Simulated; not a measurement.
# Simulated STM of Cr monolayer on Ta(110), started ferromagnetic

Aim: Tersoff-Hamann images and vacuum spectra of Cr monolayer on Ta(110), started ferromagnetic.

Program: an electronic-structure code. Level of theory: plane-wave DFT, PBE, built-in PAW, in the first sound run; inputs show where later runs differ. Results are calculated unless marked as measured.

In doubt: warnings of the run leave room for a lower electronic state, so energies may not be the lowest and differences between runs may mislead.

## 1. The structure

The cell holds 10 atoms: 8 Ta and 2 Cr. Cell: a = 4.681 Å, b = 3.310 Å, c = 26.106 Å, α = 90.0°, β = 90.0°, γ = 90.0°. Vacuum lies along c.

## 2. Relaxing the slab

The structure is relaxed first, because levels and dipoles at a surface follow the positions of the outer atoms.

The input, input.yaml:

```yaml
crystal:
  lattice:
    - [4.6810468915, 0.0, 0.0]
    - [0.0, 3.31, 0.0]
    - [0.0, 0.0, 26.1060129824]
  atoms:
    - { symbol: Ta, position: [0.0, 0.0, 0.3255954866] }
    - { symbol: Ta, position: [0.5, 0.5, 0.3255954866] }
    - { symbol: Ta, position: [0.0, 0.5, 0.4152500596] }
    - { symbol: Ta, position: [0.5, 0.0, 0.4152500596] }
    - { symbol: Ta, position: [0.0, 0.0, 0.5049046325] }
    - { symbol: Ta, position: [0.5, 0.5, 0.5049046325] }
    - { symbol: Ta, position: [0.0, 0.5, 0.5945592055] }
    - { symbol: Ta, position: [0.5, 0.0, 0.5945592055] }
    - { symbol: Cr, position: [0.0, 0.0, 0.6744045134], spin: 3.0 }
    - { symbol: Cr, position: [0.5, 0.5, 0.6744045134], spin: 3.0 }
magnetization:
  spin_polarized: true
kpoints:
  mp_grid: { grid: [6, 8, 1] }
hamiltonian:
  xc: pbe
scf:
  occupations: { method: fermi_dirac, width: 0.1 }
  convergence: { dr2_threshold: 1.0e-08 }
efield:
  axis: 3
  dipole_correction: true
  ramp_position: 0.97
  ramp_width: 0.06
relax:
  f_tol: 0.015
  max_steps: 90
  constraints: [{ sites: [0, 1, 2, 3] }]
output:
  write_potential: true
  write_density: true
  volumetric_format: npy
```

On the command line:

```sh
> dft run input.yaml --threads 4 --pin off --max-ram 6144MiB --backend cpu --events-out ev --progress --plain --runs-dir out
```

Numbers of over 12 decimals in the logs are rounded to 6 here.

The program printed:

```text
Engine: dft, aarch64-unknown-linux-gnu
Pseudopotentials: kind: paw
Pseudopotential: Ta, paw, valence charge 13, recommended cutoff 420 eV (normal), Ta.paw
Pseudopotential: Cr, paw, valence charge 14, recommended cutoff 420 eV (normal), Cr.paw
Functional definition: PBE
  parameter kappa = 0.804
  parameter beta = 0.066725
  exchange = pbe_x(kappa = kappa, mu = beta*pi^2/3)
  correlation = pbe_c(beta = beta)
Crystal: 10 atoms, lattice volume = 404.493 Å³
Basis set: ecut = 420 eV, 7971 PW (Γ), exchange–correlation on 64×48×360 points (8 copies of the dense FFT grid, shifted against one another)
Bands: 83, of which v1, the nominal top of the filled ones, is band 66 counted from 1 (65 counted from 0)
Symmetry: 8 space group operations
k-points: 20 of 48
Non-local potential: Ta, projectors of the file, l = 0: 3, l = 1: 2, l = 2: 2, l = 3: 1
Non-local potential: Cr, projectors of the file, l = 0: 3, l = 1: 2, l = 2: 3, l = 3: 1
PAW form: soft (Blöchl's): semilocal exchange-correlation on the pseudo side does not see the compensation charge
PAW one-centre angular grid: Ta, 590 points (default); XC on 64 Gauss nodes
PAW one-centre angular grid: Cr, 590 points (default); XC on 64 Gauss nodes
Initial density: superposition of atomic densities (neutral atoms: chi_scale 0, normalization atom)
Starting moments: Σ|m| = 6 μB on 2 of 10 sites
Initial wavefunctions: pseudopotential atomic-orbital guess
Functional: x = pbe(κ = 0.804, μ = 0.219515), c = pbe(β = 0.066725)
SCF iter   1: F=—  HF=-86212.112854 eV  |F-HF|=—  |Δ(HF+E_count)|=         —  Δρ=4.77e-2 (↑4.77e-2 ↓3.32e-2)  dr2=1.74e2  dr2_m=3.31e-1  M=5.028 μB ∫|m|=5.803 μB  β_m=1.00  ethr=3.10e-3  p=-0.000 e·Å  D=-3.13e-7 V/Å  ΔV_dip=0.00 eV  dr2_dipole=1.14e-1  V_vac-E_F(+/−)=7.47/7.47 eV  ⟨swp⟩=9.1  Hψ=16690  notcnv=0
Mixer restart at iter 1: flushing history
efield: sawtooth ramp at fractional position 0.9700 (set: `efield.ramp_position`, or a place that a band, a saddle search or an elastic batch's reference lends), width 0.0600; the density the first Hamiltonian is built on has a dipole p = -0.000 e·Å; the dipole correction subtracts the counter field D = -3.13e-7 V/Å, which shifts the + side's vacuum level by +0.00 eV against the − side's; the planar-averaged density in the ramp window peaks in size at 7.3e-6 e/Å³
preconditioner: auto → LDOS  [metal: Δε(μ)=0.001 eV  Ē_g=4.503 eV  σ=0.100 eV  W_gap=0.00  n_scr=70 (ndim 8)  ℏωp=13.3 eV  f_vac=0.496  D(μ)=10.87/eV (n_scr^D=66)]
spin=Collinear: LDOS preconditioning applied to the charge; magnetization (m = ρ↑ − ρ↓) channel mixes plain (no charge-response kernel on spin).
SCF iter   2: F=—  HF=-86209.063767 eV  |F-HF|=—  |Δ(HF+E_count)|=    3.05e0  Δρ=2.65e-2 (↑1.73e-2 ↓2.65e-2)  dr2=6.68e1  dr2_m=1.31e-1  M=5.138 μB ∫|m|=6.298 μB  β_m=0.45  ethr=3.10e-3  p=-0.001 e·Å  D=-6.37e-4 V/Å  ΔV_dip=0.02 eV  dr2_dipole=7.98e-1  V_vac-E_F(+/−)=6.35/6.33 eV  ⟨swp⟩=4.0  Hψ=7398  notcnv=0  defer=62
density mixer auto → msr1: a metal under ldos (density of states about μ 2.18 of a free-electron gas's, 70 screened modes)
SCF iter   3: F=—  HF=-86207.485304 eV  |F-HF|=—  |Δ(HF+E_count)|=    1.58e0  Δρ=1.20e-2 (↑1.03e-2 ↓1.20e-2)  dr2=1.36e0  dr2_m=3.96e-1  M=5.118 μB ∫|m|=6.670 μB  β_m=0.57  ethr=3.10e-3  p=0.047 e·Å  D=2.10e-2 V/Å  ΔV_dip=-0.55 eV  dr2_dipole=8.48e-1  V_vac-E_F(+/−)=4.11/4.66 eV  ⟨swp⟩=6.0  Hψ=8862  notcnv=0  defer=45
SCF iter   4: F=—  HF=-86207.737447 eV  |F-HF|=—  |Δ(HF+E_count)|=   2.52e-1  Δρ=5.12e-3 (↑5.12e-3 ↓4.27e-3)  dr2=1.83e-1  dr2_m=7.15e-2  M=5.180 μB ∫|m|=6.672 μB  β_m=0.62  ethr=1.03e-3  p=0.089 e·Å  D=4.00e-2 V/Å  ΔV_dip=-1.04 eV  dr2_dipole=5.72e-3  V_vac-E_F(+/−)=3.87/4.91 eV  ⟨swp⟩=4.1  Hψ=4978  notcnv=0  defer=45
SCF iter   5: F=—  HF=-86207.824850 eV  |F-HF|=—  |Δ(HF+E_count)|=         —  Δρ=7.30e-3 (↑7.30e-3 ↓5.18e-3)  dr2=6.20e-2  dr2_m=1.42e-1  M=5.724 μB ∫|m|=7.189 μB  β_m=0.62  ethr=1.38e-4  p=0.104 e·Å  D=4.67e-2 V/Å  ΔV_dip=-1.22 eV  dr2_dipole=2.50e-2  V_vac-E_F(+/−)=3.65/4.87 eV  ⟨swp⟩=2.9  Hψ=5134  notcnv=0  defer=35
SCF iter   6: F=—  HF=-86207.810717 eV  |F-HF|=—  |Δ(HF+E_count)|=   1.41e-2  Δρ=3.26e-3 (↑3.26e-3 ↓2.40e-3)  dr2=6.50e-2  dr2_m=2.88e-2  M=5.773 μB ∫|m|=7.246 μB  β_m=0.81  ethr=4.70e-5  p=0.108 e·Å  D=4.82e-2 V/Å  ΔV_dip=-1.26 eV  dr2_dipole=1.71e-2  V_vac-E_F(+/−)=3.63/4.89 eV  ⟨swp⟩=1.9  Hψ=3978  notcnv=0  defer=32
SCF iter   7: F=—  HF=-86207.804883 eV  |F-HF|=—  |Δ(HF+E_count)|=   5.83e-3  Δρ=2.36e-4 (↑2.36e-4 ↓1.67e-4)  dr2=1.65e-3  dr2_m=1.15e-4  M=5.820 μB ∫|m|=7.330 μB  β_m=0.85  ethr=4.70e-5  p=0.108 e·Å  D=4.82e-2 V/Å  ΔV_dip=-1.26 eV  dr2_dipole=1.27e-3  V_vac-E_F(+/−)=3.54/4.80 eV  ⟨swp⟩=2.4  Hψ=4069  notcnv=0  defer=30
SCF iter   8: F=—  HF=-86207.805060 eV  |F-HF|=—  |Δ(HF+E_count)|=   1.77e-4  Δρ=7.80e-5 (↑7.18e-5 ↓7.80e-5)  dr2=2.85e-4  dr2_m=1.14e-5  M=5.825 μB ∫|m|=7.347 μB  β_m=0.85  ethr=1.25e-6  p=0.105 e·Å  D=4.71e-2 V/Å  ΔV_dip=-1.23 eV  dr2_dipole=7.75e-5  V_vac-E_F(+/−)=3.55/4.78 eV  ⟨swp⟩=2.8  Hψ=4845  notcnv=0  defer=30
SCF iter   9: F=—  HF=-86207.805090 eV  |F-HF|=—  |Δ(HF+E_count)|=   2.97e-5  Δρ=3.67e-5 (↑3.67e-5 ↓3.64e-5)  dr2=4.52e-5  dr2_m=3.30e-6  M=5.827 μB ∫|m|=7.353 μB  β_m=0.81  ethr=2.16e-7  p=0.105 e·Å  D=4.68e-2 V/Å  ΔV_dip=-1.22 eV  dr2_dipole=1.97e-5  V_vac-E_F(+/−)=3.55/4.77 eV  ⟨swp⟩=2.1  Hψ=4769  notcnv=0  defer=30
SCF iter  10: F=—  HF=-86207.805094 eV  |F-HF|=—  |Δ(HF+E_count)|=   4.41e-6  Δρ=1.71e-5 (↑1.71e-5 ↓1.40e-5)  dr2=6.25e-6  dr2_m=6.76e-7  M=5.828 μB ∫|m|=7.356 μB  β_m=0.84  ethr=3.43e-8  p=0.105 e·Å  D=4.68e-2 V/Å  ΔV_dip=-1.22 eV  dr2_dipole=5.04e-7  V_vac-E_F(+/−)=3.55/4.77 eV  ⟨swp⟩=2.2  Hψ=4870  notcnv=0  defer=30
SCF iter  11: F=—  HF=-86207.805096 eV  |F-HF|=—  |Δ(HF+E_count)|=   1.90e-6  Δρ=1.17e-5 (↑1.17e-5 ↓4.87e-6)  dr2=3.34e-6  dr2_m=1.99e-7  M=5.829 μB ∫|m|=7.357 μB  β_m=0.78  ethr=4.73e-9  p=0.104 e·Å  D=4.67e-2 V/Å  ΔV_dip=-1.22 eV  dr2_dipole=1.52e-6  V_vac-E_F(+/−)=3.55/4.77 eV  ⟨swp⟩=2.6  Hψ=4991  notcnv=0  defer=30
SCF iter  12: F=—  HF=-86207.805096 eV  |F-HF|=—  |Δ(HF+E_count)|=   2.63e-8  Δρ=2.77e-6 (↑2.37e-6 ↓2.77e-6)  dr2=2.59e-7  dr2_m=2.03e-8  M=5.829 μB ∫|m|=7.358 μB  β_m=0.86  ethr=2.53e-9  p=0.104 e·Å  D=4.67e-2 V/Å  ΔV_dip=-1.22 eV  dr2_dipole=1.34e-7  V_vac-E_F(+/−)=3.55/4.77 eV  ⟨swp⟩=1.8  Hψ=3530  notcnv=0  defer=30
[...]
density mixer auto → msr1: a metal under ldos (density of states about μ 2.64 of a free-electron gas's, 70 screened modes)
SCF iter   3: F=—  HF=-86207.884425 eV  |F-HF|=—  |Δ(HF+E_count)|=   5.07e-4  Δρ=4.31e-5 (↑4.31e-5 ↓4.25e-5)  dr2=2.44e-5  dr2_m=3.36e-6  M=-0.005 μB ∫|m|=0.008 μB  β_m=0.56  ethr=5.85e-7  p=0.051 e·Å  D=2.28e-2 V/Å  ΔV_dip=-0.60 eV  dr2_dipole=3.21e-6  V_vac-E_F(+/−)=4.19/4.78 eV  ⟨swp⟩=2.0  Hψ=5791  notcnv=0  defer=20
SCF iter   4: F=—  HF=-86207.884423 eV  |F-HF|=—  |Δ(HF+E_count)|=   1.18e-6  Δρ=1.89e-5 (↑1.38e-5 ↓1.89e-5)  dr2=9.82e-6  dr2_m=4.46e-7  M=-0.005 μB ∫|m|=0.008 μB  β_m=0.53  ethr=1.85e-8  p=0.051 e·Å  D=2.28e-2 V/Å  ΔV_dip=-0.60 eV  dr2_dipole=3.15e-6  V_vac-E_F(+/−)=4.19/4.78 eV  ⟨swp⟩=3.0  Hψ=6287  notcnv=0  defer=20
SCF iter   5: F=—  HF=-86207.884425 eV  |F-HF|=—  |Δ(HF+E_count)|=   1.43e-6  Δρ=8.75e-6 (↑8.75e-6 ↓7.52e-6)  dr2=2.65e-7  dr2_m=1.88e-7  M=-0.005 μB ∫|m|=0.008 μB  β_m=0.65  ethr=7.44e-9  p=0.051 e·Å  D=2.28e-2 V/Å  ΔV_dip=-0.60 eV  dr2_dipole=8.74e-9  V_vac-E_F(+/−)=4.19/4.78 eV  ⟨swp⟩=2.1  Hψ=4204  notcnv=0  defer=20
SCF iter   6: F=—  HF=-86207.884425 eV  |F-HF|=—  |Δ(HF+E_count)|=   6.06e-7  Δρ=3.79e-6 (↑3.79e-6 ↓3.28e-6)  dr2=1.19e-7  dr2_m=3.88e-8  M=-0.005 μB ∫|m|=0.008 μB  β_m=0.73  ethr=2.01e-10  p=0.051 e·Å  D=2.28e-2 V/Å  ΔV_dip=-0.60 eV  dr2_dipole=3.39e-8  V_vac-E_F(+/−)=4.19/4.78 eV  ⟨swp⟩=2.9  Hψ=6097  notcnv=0  defer=20
SCF iter   7: F=—  HF=-86207.884426 eV  |F-HF|=—  |Δ(HF+E_count)|=   8.99e-8  Δρ=1.13e-6 (↑1.13e-6 ↓6.24e-7)  dr2=4.14e-9  dr2_m=2.28e-9  M=-0.005 μB ∫|m|=0.008 μB  β_m=0.86  ethr=9.00e-11  p=0.051 e·Å  D=2.28e-2 V/Å  ΔV_dip=-0.60 eV  dr2_dipole=6.83e-13  V_vac-E_F(+/−)=4.19/4.78 eV  ⟨swp⟩=2.2  Hψ=4510  notcnv=0  defer=20
SCF iter   8: F=—  HF=-86207.884426 eV  |F-HF|=—  |Δ(HF+E_count)|=   1.26e-8  Δρ=1.00e-6 (↑9.32e-7 ↓1.00e-6)  dr2=6.79e-8  dr2_m=1.30e-10  M=-0.005 μB ∫|m|=0.008 μB  β_m=0.77  ethr=3.13e-12  p=0.051 e·Å  D=2.28e-2 V/Å  ΔV_dip=-0.60 eV  dr2_dipole=2.45e-8  V_vac-E_F(+/−)=4.19/4.78 eV  ⟨swp⟩=3.3  Hψ=7186  notcnv=0  defer=20
SCF iter   9: F=—  HF=-86207.884426 eV  |F-HF|=—  |Δ(HF+E_count)|=   1.31e-9  Δρ=4.06e-7 (↑4.06e-7 ↓3.67e-7)  dr2=1.74e-8  dr2_m=6.00e-11  M=-0.005 μB ∫|m|=0.008 μB  β_m=0.89  ethr=3.13e-12  p=0.051 e·Å  D=2.28e-2 V/Å  ΔV_dip=-0.60 eV  dr2_dipole=8.21e-9  V_vac-E_F(+/−)=4.19/4.78 eV  ⟨swp⟩=2.4  Hψ=5186  notcnv=0  defer=20
SCF iter  10: F=-86207.884426 eV  HF=-86207.884426 eV  |F-HF|=9.46e-10  |Δ(HF+E_count)|=  7.28e-11  Δρ=1.88e-7 (↑1.01e-7 ↓1.88e-7)  dr2=6.62e-10  dr2_m=3.65e-11  M=-0.005 μB ∫|m|=0.008 μB  ethr=3.13e-12  p=0.051 e·Å  D=2.28e-2 V/Å  ΔV_dip=-0.60 eV  dr2_dipole=1.83e-10  V_vac-E_F(+/−)=4.19/4.78 eV  ⟨swp⟩=8.2  Hψ=16955  notcnv=0
the starting moments were not kept: the SCF closed with an absolute magnetisation of 7.6e-3 μB, where they sum to 6 μB in size (2 sites). That is at most 0.1 of that sum.
SCF 8 converged in 10 iterations: F = -86207.884426 eV  dr2 = 6.62e-10
relax step   8: F+E_penalty+E_count = -86207.88442556 eV  Δ(F+E_penalty+E_count) = -2.416e-4 eV  max|allowed force component| = 1.364e-3 eV/Å  Δτ_max = 0.0053 Å  (10 SCF iters, accepted)
NSCF: frozen V_eff on 20 k-points
the band table was solved once a step of the walk had ended and its energy, with any forces and stress, was formed, with the checks that follow a solve (16374 applications of the Hamiltonian). They found nothing against the state; the energy, forces and stress were not computed again (output.eigenvalues in the input reference)
WARN: The output density's exchange-correlation potential varies sharply where the density is thin. Do not read a vacuum level from v_tot or v_xc, or from such a field of the output density. On a cell that repeats whose density bears no net charge and no dipole along the vacuum's axis use v_es (v_loc + v_h of the components); under efield.dipole_correction with no amplitude use v_es + v_field, which holds any externa [...]
SCF converged after 10 iterations
Magnetization: -0.0053 μB (65.9974 up, 66.0026 down)
Absolute magnetization: 0.0077 μB (∫|ρ↑−ρ↓|, with the PAW one-centre terms)
Spin contamination: 0.0000 ħ² per cell (⟨S²⟩ above its minimum at these occupations)
Per-site moments (μB) at R_I (Å): [(-3.0745685074694815e-6, 1.182449), (-3.0745685074694883e-6, 1.182449), (2.005830431923262e-5, 1.176713), (2.0058304319232645e-5, 1.176713), (-5.298674035111897e-6, 1.176713), (-5.298674035111927e-6, 1.176713), (0.000299396, 1.023358), (0.000299396, 1.023358), (-0.00266956, 1.023358), (-0.00266956, 1.023358)]
Free energy (F): -86207.884426 eV
Harris-Foulkes:  -86207.884426 eV  (|F-HF|=9.46e-10)
Internal energy: -86207.445682 eV  (E = F + TS)
E sigma→0 (E₀):  -86207.665054 eV
Entropy (-TS):   -0.438744 eV (-43.874 meV/atom)
Fermi energy:    5.287707 eV
Dipole field:    D = 0.022832 V/Å  (p = 0.051038 e·Å, saw-weighted, corrected)
Work function:   Φ+ = 4.1855 eV   Φ− = 4.7815 eV
Levels:          The Fermi level and band energies are counted from a zero that moves with the ramp; work functions are not
--- Per-component energies (eV) ---
  E_band       = -2895.184572
  E_kinetic    = 3602.555086
  E_local      = -151781.066651  (includes V_loc(G=0)·N_el)
  E_nonlocal   = 281.355508
  E_hartree    = 74183.228194
  E_xc         = -2018.395181
  E_vxc        = -1976.995947  (∫ρ·V_xc dr)
  E_paw        = -69565.583894  (= ΣΔE_a)
  E_vpaw       = -1387.158913  (= ΣTr[D̂ρ^β])
  E_aug_tail   = 0.001805  (compensation charges beyond the density's cutoff)
  E_efield     = 0.000583  (sawtooth field / dipole correction)
  E_vefield    = -0.332658  (∫n·V_field dr)
  E_ewald      = 59090.458869
  E_smearing   = -0.438744  (= −TS)
  E_closure    = 0.000000  (closes the sum)
  Σ components = -86207.884426   (vs F -86207.884426, Δ=0.00e0)
--- Forces (eV/Å), atoms counted from 1 ---
  atom   1  Ta     0.00000000     0.00000000     0.41929158
  atom   2  Ta    -0.00000000     0.00000000     0.41929158
  atom   3  Ta     0.00000000    -0.00000000    -0.42075853
  atom   4  Ta     0.00000000     0.00000000    -0.42075853
  atom   5  Ta     0.00000000     0.00000000     0.00136414
  atom   6  Ta     0.00000000     0.00000000     0.00136414
  atom   7  Ta     0.00000000     0.00000000     0.00076470
  atom   8  Ta     0.00000000     0.00000000     0.00076470
  atom   9  Cr     0.00000000    -0.00000000    -0.00065207
  atom  10  Cr     0.00000000     0.00000000    -0.00065207
  max |Σ_I F_I| component: 1.96e-5 eV/Å
--- Band table (eV; the first three rows and the last of 40) ---
  k-point 0 ↑: bands = [... 62 lower, 5.2157, 5.3593, 5.7467, 5.8311, 5.9447, 6.1609, 6.1986, 6.2855, ... 13 higher]
  k-point 1 ↑: bands = [... 62 lower, 5.2068, 5.3561, 5.4831, 5.6507, 5.6517, 5.7703, 5.9859, 6.1797, ... 13 higher]
  k-point 2 ↑: bands = [... 62 lower, 4.7871, 4.8984, 5.1747, 5.4245, 5.4301, 5.5394, 5.5763, 5.9293, ... 13 higher]
  k-point 19 ↓: bands = [... 62 lower, 5.0420, 5.0420, 5.5578, 5.5578, 6.0341, 6.0341, 6.3415, 6.3415, ... 13 higher]
--- Relaxed structure (8 steps of the walk, 8 accepted, 0 SCFs on fresh bases) ---
  F+E_penalty+E_count = -86207.88442556 eV   max|allowed force component| = 1.364e-3 eV/Å
  atoms:
    - { symbol: Ta, position: [0.0, 0.0, 0.3255954866] }
    - { symbol: Ta, position: [0.500000, 0.500000, 0.3255954866] }
    - { symbol: Ta, position: [0.0, 0.500000, 0.415250] }
    - { symbol: Ta, position: [0.500000, 0.0, 0.415250] }
    - { symbol: Ta, position: [0, 0.0, 0.504251] }
    - { symbol: Ta, position: [0.500000, 0.500000, 0.504251] }
    - { symbol: Ta, position: [0, 0.500000, 0.596394] }
    - { symbol: Ta, position: [0.500000, 0, 0.596394] }
    - { symbol: Cr, position: [0, 0.0, 0.667189] }
    - { symbol: Cr, position: [0.500000, 0.500000, 0.667189] }
```

Elapsed: 7 min, on 4 threads of Arm Neoverse V2, shared host; peak memory 1.6 GiB; 28 min of CPU time.

The steps of the relaxation:

| step | energy less that of the first step (eV) | largest force component (eV/Å) |
| --- | --- | --- |
| 1 | 0.0000 | 0.4285 |
| 2 | -0.0351 | 0.1213 |
| 3 | -0.0428 | 0.1638 |
| 4 | -0.0534 | 0.3719 |
| 5 | -0.0644 | 0.2540 |
| 6 | -0.0777 | 0.1354 |
| 7 | -0.0791 | 0.0446 |
| 8 | -0.0793 | 0.0014 |

The run keeps the 8 symmetry operations that it works with, so distortions that break them were not tested.

The atoms that moved most (Å):

| atom | dx | dy | dz | length |
| --- | --- | --- | --- | --- |
| Cr10 | 0.000 | 0.000 | -0.188 | 0.188 |
| Cr9 | 0.000 | 0.000 | -0.188 | 0.188 |
| Ta7 | 0.000 | 0.000 | 0.048 | 0.048 |
| Ta8 | 0.000 | 0.000 | 0.048 | 0.048 |
| Ta5 | 0.000 | 0.000 | -0.017 | 0.017 |
| Ta6 | 0.000 | 0.000 | -0.017 | 0.017 |

Numbers from this step:

```
energy at zero smearing        : -86207.6651 eV
total moment                   : -0.005290 μB
work function, upper face      : 4.185 eV
work function, lower face      : 4.781 eV
dipole along the normal        : 0.05104 e·Å
step between the vacuum levels : -0.5960 eV
```

The relaxation took 8 steps and lowered the energy by 0.079 eV; the largest force on the free atoms ends at 0.0014 eV/Å.

The work function of the upper face is 4.19 eV.

[end of part 1 of 4]

[Logs are printed without paths, hosts, clocks, repeated set-up lines and the standing remarks that a program may print on its own settings, such as how far it seeks lower states.]

[Hosts, paths, dates, database ids (printed as entryN), source tags and the programs' standing remarks are cut or masked in the printed files.]
